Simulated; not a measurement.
# Photoemission of C(111) with F on 50 % of the top atoms and H on the rest, part 2 of 3

Aim: core-level components, unfolded bands and work function of C(111) with F on 50 % of the top atoms and H on the rest.

DFT, PBE, plane-wave PAW, default files, scalar-relativistic.

So far, gap on the k-mesh (eV): step 2 (relaxation) 2.82.

### Step 3. Bands by layer (continued)

Maxima picked by a test of local sharpness, so broad peaks and shoulders can be missing; peaks within 0.45 eV of a curve's cut are left out. Valence peaks, by row, the first 40 of 50 rows:

```
photon energy (eV)  binding energy (eV)  height (% of the maximum within 13 eV)  main shell  its share (%)
              21.2                10.24                                   35.73        C 2p          75.68
              21.2                 7.94                                   70.66        C 2p          66.33
              21.2                 6.39                                   72.46        C 2p          71.33
              21.2                 4.34                                     100        C 2p          59.25
              21.2                 3.19                                   83.09        C 2p          62.28
               100                24.89                                   100.2        F 2s          92.63
               100                18.29                                   5.947        C 2s          66.37
               100                15.69                                   11.08        C 2s          61.89
               100                14.59                                   12.91        C 2s          60.55
               100                13.49                                   9.173        C 2s          55.27
               100                10.24                                   21.06        F 2p          49.12
               100                 8.09                                   64.82        F 2p          78.57
               100                 6.49                                   56.94        F 2p          82.54
               100                 4.09                                     100        F 2p          90.39
              1487                24.89                                   901.2        F 2s          97.91
              1487                19.94                                    28.5        C 2s          89.71
              1487                18.34                                   59.36        C 2s          84.03
              1487                15.74                                   98.35        C 2s           84.6
              1487                14.59                                   109.5        C 2s          86.51
              1487                13.54                                   71.61        C 2s          85.36
              1487                10.94                                   83.41        C 2s          72.41
              1487                10.24                                   85.04        C 2s          69.34
              1487                 9.14                                   37.85        C 2s           71.8
              1487                 8.14                                     100        F 2s          38.35
              1487                 6.49                                   53.85        F 2p          40.69
              1487                 4.29                                   63.36        F 2p          64.05
              5415                24.89                                    1103        F 2s          98.33
              5415                19.94                                   36.38        C 2s          90.63
              5415                18.34                                   74.51        C 2s          85.25
              5415                15.74                                   121.9        C 2s          85.97
              5415                14.59                                   135.6        C 2s          88.08
              5415                13.54                                   88.27        C 2s          87.25
              5415                10.94                                   98.55        C 2s          76.99
              5415                10.24                                     100        C 2s          74.83
              5415                 9.19                                   42.74        C 2s          81.31
              5415                 8.14                                   98.46        F 2s          47.86
              5415                 6.49                                   42.24        C 2s          60.35
              5415                 4.54                                   37.09        C 2s          58.74
              8048                24.89                                    1105        F 2s           98.4
              8048                19.94                                   36.76        C 2s          90.76
```

The planar mean, electrostatic potential oscillates, so the rows of the table below give means over windows of 1 Å about each position, cut where the curve ends. Its maxima inside the range that stand out by 2 % of the span (Å: eV): 7.3: -0.218, 9.3: -1.20, 11.5: -1.30, 13.4: -0.323, 16.9: 6.20. Its minima: 7.0: -1.40, 8.3: -19.9, 10.4: -20.0, 12.6: -20.3, 13.9: -2.64.

From the valence-band maximum. The planar mean, electrostatic potential by z; means over each step:

z (Å), planar mean, electrostatic potential (eV) and a bar from the least value:
```
        0        4.7 ############################
        1        3.8 ##########################
        2        3.6 ##########################
        3        3.6 ##########################
        4        3.6 ##########################
        5        3.6 ##########################
        6        3.2 #########################
        7       -0.2 ####################
        8      -13.0 
        9       -8.6 #######
       10      -12.4 #
       11       -9.8 #####
       12      -11.4 ###
       13      -10.5 ####
       14       -1.1 ###################
       15        5.1 ############################
       16        6.2 ##############################
       17        6.2 ##############################
       18        6.2 ##############################
       19        6.2 ##############################
       20        6.1 ##############################
```

The intensity has structure finer than the step of the table below, so its rows give means over 1 eV, whole bins alone (the curve runs from -27.0 to 1.44 eV). Peaks (eV: height): F K -8.2: 58.2, -6.6: 57.0, -3.9: 99.8; F K, E along x -3.9: 153; F K, E along y -4.3: 153, -3.3: 160; F K, E along z -10.2: 34.0, -8.2: 149, -6.6: 77.4; C K -7.7: 71.9, -5.8: 90.9, -4.4: 99.9, -3.3: 89.1.

Shapes are the site's partial DOS without matrix elements, which overweights lines from ligand s bands. Intensity against emission energy less the core level's binding energy, zero at the valence-band maximum; means over each step; 7 of 8 lines; values in % of the unpolarised maximum:

```
emission energy less the core level's binding energy (eV)     F K  F K, E along x  F K, E along y  F K, E along z     C K  C K, E along x  C K, E along y
                                                      -26   0.189          0.0452          0.0353           0.488   0.131          0.0560          0.0680
                                                      -25    2.81           0.250          0.0390            8.13    4.10            1.10            1.12
                                                      -24   0.483          0.0693          0.0432            1.34   0.437           0.193           0.110
                                                      -23  0.0898          0.0505          0.0482           0.171  0.0861          0.0729          0.0716
                                                      -22  0.0744          0.0547          0.0542           0.114  0.0968          0.0919          0.0917
                                                      -21  0.0799          0.0613          0.0618           0.117   0.240           0.184           0.185
                                                      -20   0.115          0.0706          0.0749           0.200    2.49            2.26            2.28
                                                      -19   0.186          0.0840          0.0961           0.378    5.11            5.20            5.24
                                                      -18   0.340           0.108           0.146           0.766    9.17            9.10            9.19
                                                      -17   0.483           0.152           0.204            1.09    11.2            12.5            12.5
                                                      -16   0.959           0.252           0.330            2.29    16.3            17.4            17.4
                                                      -15    1.32           0.409           0.474            3.07    17.1            19.0            18.9
                                                      -14    1.57           0.510           0.569            3.64    14.8            16.8            16.9
                                                      -13    2.18           0.554           0.558            5.44    15.2            18.5            18.3
                                                      -12    3.31            1.36            1.19            7.37    24.0            29.2            29.4
                                                      -11    7.42            2.29            2.20            17.8    39.6            36.3            35.9
                                                      -10    8.87            3.06            2.66            20.9    30.6            27.9            27.7
                                                       -9    13.7            6.34            4.92            29.8    26.3            30.2            30.4
                                                       -8    48.3            14.2            16.2             115    66.1            56.3            58.2
                                                       -7    38.2            27.4            25.5            61.6    62.6            59.0            59.4
                                                       -6    47.2            45.0            50.1            46.6    81.5            84.0            81.0
                                                       -5    61.5            81.5            76.3            26.9    88.9            88.8            86.1
                                                       -4    92.2             132             139            6.19    84.0            79.8            81.7
                                                       -3    74.9            96.7             121            6.71    79.6            79.1            81.6
                                                       -2    29.2            50.8            30.0            6.96    56.7            54.8            55.7
                                                       -1    7.43            14.4            5.89            2.02    23.1            29.9            28.2
                                                        0    1.57            2.74            1.61           0.362    5.28            7.77            7.33
```

Window up to 7.8 eV. Shell moments, by row:

```
element  shell  occupied states an atom  centre of occupied part (eV)  rms width of occupied part (eV)  centre up to the window's top (eV)  rms width up to the window's top (eV)
      F     2s                    1.856                        -22.79                            5.037                              -21.52                                  7.689
      F     2p                    5.415                         -5.43                            3.002                              -4.836                                  3.891
      H     1s                     0.83                        -7.096                            4.087                              -2.441                                  7.082
      C     2s                   0.9543                        -13.27                            4.426                              -10.18                                  8.249
      C     2p                     3.04                        -7.082                            4.434                              -5.214                                  6.256
```

Recipe: projected DOS times atomic cross section and asymmetry factor (unpolarised light, 90° from the beam), occupied states only, Fermi edge at 300 K, a Lorentzian width of 0.05 eV growing by 0 eV per eV of binding energy, and a resolution of 0.6 eV. Each atom is damped by exp[−depth/(λ cos θ)], θ = 75° from the normal, λ from the universal curve. Curves are cut 10 eV under the photon energy, above any shell that the free atom's threshold puts out of reach, or at the lower edge of the window: 11.2 eV at 21.2 eV, 27 eV at 100 eV, 27 eV at 1486.7 eV, 27 eV at 5414.7 eV and 27 eV at 8047.8 eV. Matrix elements of the solid and inelastic losses aren't modelled, nor non-dipole terms, which matter above 3 keV.

Share of each shell in the spectrum's area (%), by photon energy:

```
shell  21.2 eV  100 eV  1486.7 eV  5414.7 eV  8047.8 eV
 F 2s      0.0    15.6       50.4       55.1       55.7
 F 2p     23.9    63.4       10.0        2.9        1.9
 H 1s      4.7     0.5        0.1        0.0        0.0
 C 2s      2.0     9.1       36.8       41.2       41.8
 C 2p     69.3    11.4        2.6        0.8        0.5
```

Cross sections used, in Mb an electron:

```
shell  21.2 eV  100 eV  1486.7 eV  5414.7 eV  8047.8 eV
 F 2s        -    0.28     0.0014     4.0e-5     1.2e-5
 F 2p      2.0    0.42     1.3e-4     1.0e-6     2.1e-7
 H 1s      1.9   0.019     3.0e-6     3.7e-8     9.6e-9
 C 2s     0.58    0.18     3.1e-4     6.8e-6     2.0e-6
 C 2p      2.7   0.079     9.8e-6     5.9e-8     1.2e-8
```

Regions along c: top from 11.8 to 18.1 Å, middle from 9.2 to 11.8 Å, bottom from 3.0 to 9.2 Å.

States with weight above 0.08 nearest the zero at K of the zone, within the window kept, -6.6 to 7.0 eV (levels that the program groups as degenerate share a row):

```
E (eV)  weight, total  weight, top  weight, middle  weight, bottom
 -5.88           0.31         0.20            0.04            0.08
 -5.64           0.57         0.24            0.25            0.07
 -5.16           0.77         0.11            0.38            0.28
 -5.00           0.87         0.04            0.13            0.70
 -4.90           0.40         0.08            0.19            0.13
 -4.33           0.28         0.17            0.09            0.03
 -4.11           0.25         0.15            0.09            0.01
 -4.08           0.31         0.24            0.04            0.03
 -3.49           0.27         0.24            0.02            0.01
 -3.12           0.37         0.30            0.06            0.01
```

States with weight above 0.08 nearest the zero at Γ of the zone, within the window kept, -6.6 to 7.0 eV (levels that the program groups as degenerate share a row):

```
E (eV)  weight, total  weight, top  weight, middle  weight, bottom
 -3.21           0.15         0.10            0.02            0.03
 -2.55           0.27         0.24            0.03            0.00
 -2.02           0.98         0.19            0.59            0.20
 -1.96           0.94         0.13            0.58            0.23
 -1.55           0.90         0.24            0.37            0.30
 -1.06           0.97         0.46            0.06            0.46
 -0.96           0.95         0.43            0.06            0.47
 -0.05           0.99         0.25            0.41            0.32
  0.00           0.98         0.30            0.39            0.28
  2.82           1.00         0.01            0.04            0.86
```

States with weight above 0.08 nearest the zero at M of the zone, within the window kept, -6.6 to 7.0 eV (levels that the program groups as degenerate share a row):

```
E (eV)  weight, total  weight, top  weight, middle  weight, bottom
 -5.11           0.50         0.31            0.07            0.11
 -4.85           0.50         0.18            0.14            0.18
 -4.72           0.50         0.21            0.09            0.20
 -4.09           0.50         0.24            0.04            0.22
 -3.75           0.50         0.16            0.11            0.23
 -3.36           0.50         0.10            0.20            0.20
 -3.01           0.50         0.14            0.21            0.15
 -2.79           0.50         0.23            0.18            0.09
 -2.62           0.50         0.31            0.14            0.06
  5.27           0.50         0.23            0.23            0.04
```

The largest force component on a free atom is 0.016 eV/Å, so the atoms are at rest for these settings too.

Cost of the run (SCF, states at listed k-points and DOS, PBE, H3C12F, 32 atoms, k-mesh 6×6×1, cutoff 420 eV): 1.8 min of wall time on 4 threads of Arm Neoverse V1, shared host.

[end of part 2 of 3]

[Logs are printed without paths, hosts, clocks, repeated set-up lines and the standing remarks that a program may print on its own settings, such as how far it seeks lower states.]

[Hosts, paths, dates, database ids (printed as entryN), source tags and the programs' standing remarks are cut or masked in the printed files.]

[Maps of the electrostatic potential energy from the program leave out the sawtooth potential of an applied field or a dipole correction, so their vacuum need not be flat; work functions include it.]
